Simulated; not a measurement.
# Twisted InSe bilayer, 38.21° (56 atoms): a short ab initio trajectory, part 2 of 2

Wanted: a short trajectory of twisted InSe bilayer, 38.21° (56 atoms) with its pair distributions.

Kohn-Sham DFT, PBE+D3(BJ), PAW (set soft_2, large core), plane waves.

The cell: 28 In and 28 Se. Sampling is at Γ alone, for a cell whose shortest periodic width is 9 Å.

So far. Step 3 (Dynamics at 400 K): Over the second half of 260 fs the temperature averages 379 K with swings of 34 K r.m.s. From first frame to last Se has the largest mean square displacement, 0.071 Å² at the end; the farthest move is 0.51 Å. The run spans 0.26 ps, too short for its means to be equilibrium values.

**5. Single point at the last frame**

The last frame is solved again with fuller output, to read the electronic structure of a thermally displaced geometry.

The input, input.yaml:

```yaml
crystal:
  lattice:
    - [10.583, 0.0, 0.0]
    - [-5.2915, 9.16515, 0.0]
    - [0.0, 0.0, 25.91]
  atoms:
    - { symbol: In, position: [0.20055, 0.24257, 0.38872] }
    - { symbol: In, position: [0.19318, 0.26369, 0.2802] }
    - { symbol: Se, position: [0.22793, 0.03695, 0.45545] }
    - { symbol: Se, position: [0.25195, 0.06779, 0.23072] }
    [... 46 atom lines left out ...]
    - { symbol: Se, position: [0.80254, 0.05893, 0.7811] }
    - { symbol: Se, position: [0.78388, 0.02833, 0.56115] }
    - { symbol: In, position: [0.90699, 0.53504, 0.71337] }
    - { symbol: In, position: [0.93575, 0.51527, 0.59812] }
    - { symbol: Se, position: [0.94904, 0.78672, 0.76948] }
    - { symbol: Se, position: [0.96249, 0.77136, 0.56483] }
kpoints:
  mp_grid: { grid: [1, 1, 1] }
hamiltonian:
  xc: pbe
  dispersion: d3bj
  pseudopotentials: { kind: paw, core: large }
scf:
  occupations: { method: gaussian, width: 0.025 }
output:
  forces: true
  populations: intrinsic
  dos:
    method: { smearing: { sigma: 0.1 } }
    de: 0.1
    projected:
      site_lists:
        In: [In]
        Se: [Se]
        layer_1: [0, 1, 2, 3, 4, 5, 6, 7, 8, 9, 10, 11, 12, 13, 14, 15, 16, 17, 18, 19, 20, 21, 22, 23, 24, 25, 26, 27]
        layer_2: [28, 29, 30, 31, 32, 33, 34, 35, 36, 37, 38, 39, 40, 41, 42, 43, 44, 45, 46, 47, 48, 49, 50, 51, 52, 53, 54, 55]
  eigenvalues: true
  write_density: true
  write_potential: true
  volumetric_format: npy
  elf: true
```

Started as:

```
dft run input.yaml --threads 4 --pin off --max-ram 8192MiB --backend cpu --events-out ev --progress --plain --runs-dir out
```

Numbers of over 12 decimals in the logs are rounded to 6 here.

Output:

```text
[...]
Crystal: 56 atoms, lattice volume = 2513.135 Å³
Basis set: ecut = 420 eV, 49125 PW (Γ), exchange–correlation on 144×144×360 points (8 copies of the dense FFT grid, shifted against one another)
Bands: 322, of which v1, the nominal top of the filled ones, is band 266 counted from 1 (265 counted from 0)
Symmetry: 1 space group operations
[...]
k-points: 1
[...]
SCF iter   1: F=—  HF=-228975.973150 eV  |F-HF|=—  |Δ(HF+E_count)|=         —  Δρ=2.41e-2  dr2=2.96e1  ethr=3.10e-3  ⟨swp⟩=8.0  Hψ=1478  notcnv=0  defer=28
[...]
SCF iter  13: F=-228968.980394 eV  HF=-228968.980394 eV  |F-HF|=3.14e-8  |Δ(HF+E_count)|=   3.53e-8  Δρ=7.53e-7  dr2=5.44e-8  ethr=1.88e-11  ⟨swp⟩=24.0  Hψ=3455  notcnv=0
SCF 1 converged in 13 iterations: F = -228968.980394 eV  dr2 = 5.44e-8
[...]
WARN: The output density's exchange-correlation potential varies sharply where the density is thin. Do not read a vacuum level from v_tot or v_xc, or from such a field of the output density. On a cell that repeats whose density bears no net charge and no dipole along the vacuum's axis use v_es (v_loc + v_h of the components); [...]
SCF converged after 13 iterations
Free energy (F): -228968.980394 eV
[...]
Internal energy: -228968.980394 eV  (E = F + TS)
E sigma→0 (E₀):  -228968.980394 eV
Fermi energy:    2.361063 eV
[...]
--- Forces (eV/Å), atoms counted from 1 ---
  atom   1  In     0.61246129    -0.20081076     0.77647968
  atom   2  In     0.40230149    -0.64929877    -0.18017230
  atom   3  Se     0.52667879     0.32617444    -1.55964118
  atom   4  Se    -0.23847484    -0.09600071     0.20938794
  atom   5  In    -0.45136892     0.58944485    -0.39731090
  atom   6  In     0.30176194     0.07377062     0.40929498
  atom   7  Se    -0.53784786    -0.89769004     0.14833305
  atom   8  Se     0.11244464     0.70397097     0.31143061
  atom   9  In    -0.78114838     0.66527709     0.09733460
  atom  10  In    -0.34108248     0.13758911     0.58458910
  atom  11  Se    -0.19819261    -0.60799356    -0.06022421
  atom  12  Se     0.32478398    -0.29214015    -0.35620585
  atom  13  In     0.48442918    -0.00934642    -0.27029395
  atom  14  In     0.00573225    -0.26384625     0.45950127
[...]
atom  55  Se     0.62046106    -1.01526496    -0.09581558
  atom  56  Se    -0.21760387    -0.61270416    -0.21170394
  max |Σ_I F_I| component: 5.03e-5 eV/Å
--- Band table (eV) ---
[...]
--- intrinsic populations: 56 sites ---
  site symbol       q [e]
     0     In     12.7806
     1     In     12.7448
     2     Se      6.2192
[...]
55     Se      6.2413
  spilling = -0.000000 (of n_electrons = 532.000000)
```

Elapsed: 42 s, on 4 threads of Arm Neoverse V2, shared host; peak memory 2.6 GiB.

The program notes that the exchange-correlation potential is rough where the density is thin.

Read from the output:

```
free energy                                      : -228968.9804 eV
free energy per atom                             : -4088.7318 eV/atom
SCF cycles                                       : 13
r.m.s. force component                           : 0.4781 eV/Å
longest force                                    : 1.678 eV/Å
Fermi energy                                     : 2.361 eV
gap (highest filled to lowest empty level) : 1.029 eV
potential in mid-vacuum, over the Fermi level    : 5.123 eV
potential 4.5 Å over the upper face              : 5.135 eV
potential 4.5 Å under the lower face             : 5.11 eV
```

Length of the force by element:

| element | coordination | atoms | mean length of the force (eV/Å) | spread | least | most |
| --- | --- | --- | --- | --- | --- | --- |
| In | all | 28 | 0.722 | 0.313 | 0.273 | 1.60 |
| Se | all | 28 | 0.812 | 0.303 | 0.332 | 1.68 |

Intrinsic-atomic-orbital charges by element:

| element | coordination | atoms | mean charge (e) | spread | least | most |
| --- | --- | --- | --- | --- | --- | --- |
| In | all | 28 | 0.229 | 0.0242 | 0.183 | 0.276 |
| Se | all | 28 | -0.229 | 0.0199 | -0.265 | -0.189 |

By region:

| region | atoms | mean length of the force (eV/Å) | net charge (e) |
| --- | --- | --- | --- |
| layer 1 | 28 | 0.751 | -0.02 |
| layer 2 | 28 | 0.783 | 0.02 |

States in the cell by windows of 1 eV, zero at the Fermi level; the larger projections on atomic orbitals stand beside the total:

| from (eV) | to (eV) | total | Se p | layer 1 | layer 2 | In p | In s |
| --- | --- | --- | --- | --- | --- | --- | --- |
| -10 | -7 | 0.0 | 0.0 | 0.0 | 0.0 | 0.0 | 0.0 |
| -7 | -6 | 16.6 | 4.8 | 8.5 | 8.1 | 2.1 | 8.4 |
| -6 | -5 | 27.6 | 12.0 | 13.5 | 13.9 | 2.6 | 11.2 |
| -5 | -4 | 9.8 | 5.2 | 4.8 | 5.0 | 0.9 | 3.1 |
| -4 | -3 | 27.5 | 17.4 | 14.0 | 13.3 | 8.0 | 1.3 |
| -3 | -2 | 63.1 | 47.3 | 30.9 | 31.8 | 12.8 | 1.6 |
| -2 | -1 | 38.3 | 28.1 | 19.4 | 18.5 | 7.1 | 2.1 |
| -1 | 0 | 13.0 | 9.4 | 6.3 | 6.6 | 2.3 | 0.9 |
| 0 | 1 | 2.1 | 0.7 | 1.0 | 1.0 | 0.3 | 0.7 |
| 1 | 2 | 26.5 | 9.2 | 12.2 | 13.3 | 7.2 | 8.0 |
| 2 | 3 | 27.5 | 8.5 | 13.6 | 12.5 | 9.2 | 7.0 |
| 3 | 4 | 33.7 | 5.7 | 15.8 | 13.8 | 21.4 | 1.2 |

Between -16 and -10 eV lie 336 more states.

The levels nearest the highest filled one (over half full), pooled over k-points and spins:

| level less the highest filled one (eV) | occupation |
| --- | --- |
| -0.517 | 2 |
| -0.465 | 2 |
| -0.411 | 2 |
| -0.356 | 2 |
| -0.253 | 2 |
| 0 | 2 |
| 1.03 | 0 |
| 1.60 | 0 |
| 1.82 | 0 |
| 1.92 | 0 |
| 2.01 | 0 |
| 2.04 | 0 |

Planar average of the electrostatic potential energy along the normal, with the Fermi level as zero, after a running mean with a triangular window 4 Å wide at its base:

| height (Å) | potential energy (eV) |
| --- | --- |
| 0.0 | 5.12 |
| 0.7 | 5.11 |
| 1.4 | 5.11 |
| 2.2 | 5.09 |
| 2.9 | 5.03 |
| 3.7 | 4.34 |
| 4.5 | 2.29 |
| 5.2 | -1.07 |
| 5.9 | -4.60 |
| 6.6 | -6.00 |
| 7.3 | -4.98 |
| 8.1 | -2.88 |
| 8.8 | -2.08 |
| 9.5 | -3.33 |
| 10.4 | -5.50 |
| 11.1 | -5.46 |
| 11.8 | -3.15 |
| 12.5 | -0.59 |
| 13.2 | -0.32 |
| 14.0 | -2.54 |
| 14.7 | -5.29 |
| 15.4 | -5.85 |
| 16.3 | -3.84 |
| 17.0 | -2.15 |
| 17.7 | -2.44 |
| 18.4 | -4.40 |
| 19.1 | -5.80 |
| 19.9 | -5.00 |
| 20.6 | -1.85 |
| 21.3 | 1.66 |
| 22.0 | 4.04 |
| 22.9 | 5.04 |
| 23.6 | 5.13 |
| 24.3 | 5.14 |
| 25.0 | 5.13 |
| 25.8 | 5.12 |

ELF in the ca plane at fractional y = 0.077, with atoms of Se and In within 0.2 Å of it. It is the smooth field of the valence electrons, not physical close to the nuclei.

Ten even steps from '0' (0.00) to '9' (0.90), each cell a mean:
```
24678886200112222222322222222211000000000000
24799997202566643222222223567775420000000000
23699985116899875311111125788998742000000000
22478873148976886310000136852389863100000000
22244420159952687410000136830079963100000000
21111000059987886310011236885699863100000000
11111000026888863222332223689998641000000000
01122221002344322224533222356654210000000000
11223331000012210124531001221110000000000000
22222221000012200023531001211000000000000000
32222110000012210123532112221100000000000000
10122100000112222334542222233211000000000000
00022100000112222222222112344321000000000000
11122210000111111110000012333321000000000000
22224564200000011111111111121100000000000000
22368998620001111223332221110000000000000000
13589889830123322224543222222110000000000000
13686139831477642223543222245654210000000000
24687349832689863223443222368876421000000000
23689999523799975222222223588887531000000000
22356776213788864210011123578876421000000000
11112221002466643100000012356654210000000000
11111000000122222111111111122211000000000000
12345432000000111222222211100000000000000000
```
Columns run along c (16.0 Å, from fractional 0.38 to 1.00 of the cell), rows up along a (10.6 Å). Atoms in or near the plane, at fractional coordinates: In at (0.39, 0.47), In at (0.71, 0.62), In at (0.61, 0.59), Se at (0.78, 0.80).

Electrostatic potential energy in the ca plane at fractional y = 0.077, with atoms of Se and In within 0.2 Å of it. With pseudopotentials it is smooth inside the atoms' cores, unlike the true potential.

Values in eV, 13 rows by 16 columns, each cell a mean:
```
  7   7   6   4   4   5   5   4  -1   2   7   5   3   2   5   3
  7   7   5   1  -4   2   2  -1  -3   2   6 -11  -9   4   5   5
  7   7   6   2  -9   0   2  -2   3   6   5 -29 -25   5   6   5
  7   7   7   5   2   4   4   3   5   6   6  -4  -5   1   4  -3
  7   7   7   5   4   5   5   4   5   6   7   4 -20 -26  -3 -33
  7   7   7   4  -7  -3   2 -11  -1   6   7   3 -27 -34  -3 -31
  7   7   7  -1 -35 -24  -7 -39 -18   5   7   5  -4  -6   3  -1
  7   7   7   1 -26 -16  -2 -27  -9   6   7   6   5   4   5   5
  7   7   1 -18  -2   3   5   2  -1  -6   6   6   4   2   5   3
  7   7 -12 -41  -9   6   6   5 -19 -37   2   4   0  -1   4  -1
  7   7   0 -21   1   6   5   4  -6 -18   4   0  -2   2   5   2
  7   7   7   5   5   5   5   3   5   5   7   4   3   5   6   5
  7   7   7   6   5   5   5   5   5   6   7   6   4   3   5   4
```
Columns run along c (16.0 Å, from fractional 0.11 to 0.72 of the cell; values clipped at the 3rd and 97th percentile), rows up along a (10.6 Å). Atoms in or near the plane, at fractional coordinates: Se at (0.23, 0.25), In at (0.39, 0.47), In at (0.28, 0.48), In at (0.71, 0.62), In at (0.61, 0.59).

Mean intrinsic-atomic-orbital charges: In +0.23, Se -0.23 e. Charges this small depend on the projection, at times even in sign. The potential stands 5.65 eV above the highest filled level over the upper face and 5.62 eV under the lower one, a reading of the ionisation potential at this level on the run's k-points, but a rough one: there is no dipole correction, and the values are taken inside the vacuum, not at the faces.

A closer look about In41, whose charge lies farthest from its element's mean: 13 atoms, nearest first, numbered in the order of the input, with positions taken from that point.

| atom | x | y | z | distance (Å) | intrinsic-atomic-orbital charge (e) | Fx | Fy | Fz (eV/Å) |
| --- | --- | --- | --- | --- | --- | --- | --- | --- |
| In41 | 0.00 | 0.00 | 0.00 | 0.00 | 0.28 | 0.29 | -0.52 | -0.57 |
| Se43 | -0.61 | 2.11 | 1.23 | 2.52 | -0.22 | -0.09 | 0.51 | 0.51 |
| Se47 | -1.45 | -1.89 | 1.02 | 2.59 | -0.24 | 0.12 | -0.05 | 0.80 |
| Se35 | 2.36 | -0.34 | 1.13 | 2.63 | -0.23 | -0.51 | -1.37 | 0.47 |
| In42 | 0.06 | -0.24 | -2.78 | 2.79 | 0.20 | 0.32 | 0.03 | -0.53 |
| In29 | 0.91 | 3.73 | -0.30 | 3.85 | 0.24 | -0.03 | 0.39 | 1.03 |
| In37 | -2.88 | 2.57 | 0.03 | 3.86 | 0.25 | -0.11 | 0.12 | -0.53 |
| In53 | -3.65 | -1.40 | -0.27 | 3.92 | 0.23 | -0.79 | 0.04 | -0.26 |
| In49 | 3.77 | 1.42 | 0.02 | 4.03 | 0.23 | 0.61 | 0.11 | -1.34 |
| In33 | 2.99 | -2.71 | -0.07 | 4.03 | 0.25 | -0.07 | -0.08 | 0.41 |
| In45 | -0.67 | -4.15 | -0.06 | 4.20 | 0.25 | 0.27 | -0.34 | 0.26 |
| In38 | -2.75 | 2.42 | -2.83 | 4.63 | 0.19 | 0.10 | -0.12 | 0.37 |
| Se36 | 2.42 | -0.82 | -3.99 | 4.73 | -0.25 | -0.05 | 0.66 | -0.15 |

**6. Results**

| Property | Result |
| --- | --- |
| mean temperature, second half | 379.4 K |
| temperature swing, second half | 34.41 K |
| free energy per atom | -4088.7318 eV/atom |
| r.m.s. force component | 0.4781 eV/Å |
| gap (highest filled to lowest empty level) | 1.029 eV |
| potential in mid-vacuum, over the Fermi level | 5.123 eV |
| wall time of the 3 DFT runs | 33 min |

Over the second half of 260 fs the temperature averages 379 K with swings of 34 K r.m.s. The run spans 0.26 ps, too short for its means to be equilibrium values. Between filled and empty levels lie 1.03 eV at Γ alone; the mesh holds the band edges only if they fold onto it, so the gap at this level can be narrower or closed, while semilocal functionals tend to narrow gaps against experiment. The potential stands 5.65 eV above the highest filled level over the upper face and 5.62 eV under the lower one, a reading of the ionisation potential at this level on the run's k-points, but a rough one: there is no dipole correction, and the values are taken inside the vacuum, not at the faces.

[Logs are printed without paths, hosts, clocks, repeated set-up lines and the standing remarks that a program may print on its own settings, such as how far it seeks lower states.]

[Hosts, paths, dates, database ids (printed as entryN), source tags and the programs' standing remarks are cut or masked in the printed files.]
